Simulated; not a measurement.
## NH3 on Nb(110), longbridge start, 2x2 cell: photoemission fingerprints: cost of one run

DFT, PBE, plane-wave PAW, default files, scalar-relativistic. The cell holds 20 atoms.

input.yaml reads:

```yaml
crystal:
  lattice:
    - [6.62, 0.0, 0.0]
    - [3.31, 4.6810468915, 0.0]
    - [0.0, 0.0, 23.6015703372]
  atoms:
    - { symbol: H, position: [0.394176088, 0.0, 0.682224535] }
    - { symbol: H, position: [0.093273411, 0.173038215, 0.682224535] }
    - { symbol: H, position: [0.266888933, 0.826961785, 0.682224535] }
    - { symbol: "N", position: [0.251046424, 0.0, 0.666123911] }
    - { symbol: Nb, position: [0.0, 0.0, 0.615279836] }
    - { symbol: Nb, position: [0.5, 0.0, 0.615279836] }
    - { symbol: Nb, position: [0.0, 0.5, 0.615279836] }
    - { symbol: Nb, position: [0.5, 0.5, 0.615279836] }
    - { symbol: Nb, position: [0.75, 0.5, 0.516111713] }
    - { symbol: Nb, position: [0.25, 0.5, 0.516111713] }
    - { symbol: Nb, position: [0.75, 0.0, 0.516111713] }
    - { symbol: Nb, position: [0.25, 0.0, 0.516111713] }
    - { symbol: Nb, position: [0.0, 0.0, 0.416943589] }
    - { symbol: Nb, position: [0.5, 0.0, 0.416943589] }
    - { symbol: Nb, position: [0.0, 0.5, 0.416943589] }
    - { symbol: Nb, position: [0.5, 0.5, 0.416943589] }
    - { symbol: Nb, position: [0.75, 0.5, 0.317775465] }
    - { symbol: Nb, position: [0.25, 0.5, 0.317775465] }
    - { symbol: Nb, position: [0.75, 0.0, 0.317775465] }
    - { symbol: Nb, position: [0.25, 0.0, 0.317775465] }
kpoints:
  mp_grid: { grid: [6, 6, 1] }
scf:
  occupations: { method: fermi_dirac, width: 0.05 }
  n_extra_bands: 16
hamiltonian:
  xc: pbe
  pseudopotentials: { kind: paw }
output:
  forces: true
  write_potential: true
  volumetric_format: []
efield:
  axis: 3
  dipole_correction: true
relax:
  f_tol: 0.03
  max_steps: 45
  constraints: [{ sites: [12, 13, 14, 15, 16, 17, 18, 19] }]
```

Launch:

```console
> dft run input.yaml --threads 4 --pin off --max-ram 20480MiB --backend cpu --events-out ev --progress --plain --runs-dir out
```

The cutoff in use is 420 eV. For reference, a run of the same kind (4 atoms, 73 k-points, 38 bands and 3,347 plane waves; 21 SCF cycles) took 26 s and 0.74 GiB on the same hardware.

What time and memory should one allow on 4 threads of Arm Neoverse V2, shared host?

A cutoff of 420 eV is a sphere of radius 10.5 Å⁻¹, so a cell of 731 Å³ holds about V·G³/6π² = 14,293 plane waves. At two electrons a band, the 216 electrons need 108 bands, and 16 more are carried. Symmetry cuts the 6×6×1 mesh from 36 to 20 points. The run has 20 k-points, 124 bands and 14,331 plane waves. Taking the work of a cycle as k-points × spins × bands × plane waves, that is 3.8 times the reference, or 1.7 min at the reference's 21 cycles. The run needed 105 SCF cycles over 19 ionic steps, which makes it about 8.4 min. One copy of the wavefunctions takes 0.53 GiB at 16 bytes a coefficient, against 0.14 GiB in the reference; grids, projectors and work arrays come on top. Measured: about 13 min, with a peak of 2.6 GiB. The run took longer than the estimate, which leaves out the steps that grow as the square of the band count.

[Logs are printed without paths, hosts, clocks, repeated set-up lines and the standing remarks that a program may print on its own settings, such as how far it seeks lower states.]

[Hosts, paths, dates, database ids (printed as entryN), source tags and the programs' standing remarks are cut or masked in the printed files.]

[Maps of the electrostatic potential energy from the program leave out the sawtooth potential of an applied field or a dipole correction, so their vacuum need not be flat; work functions include it.]
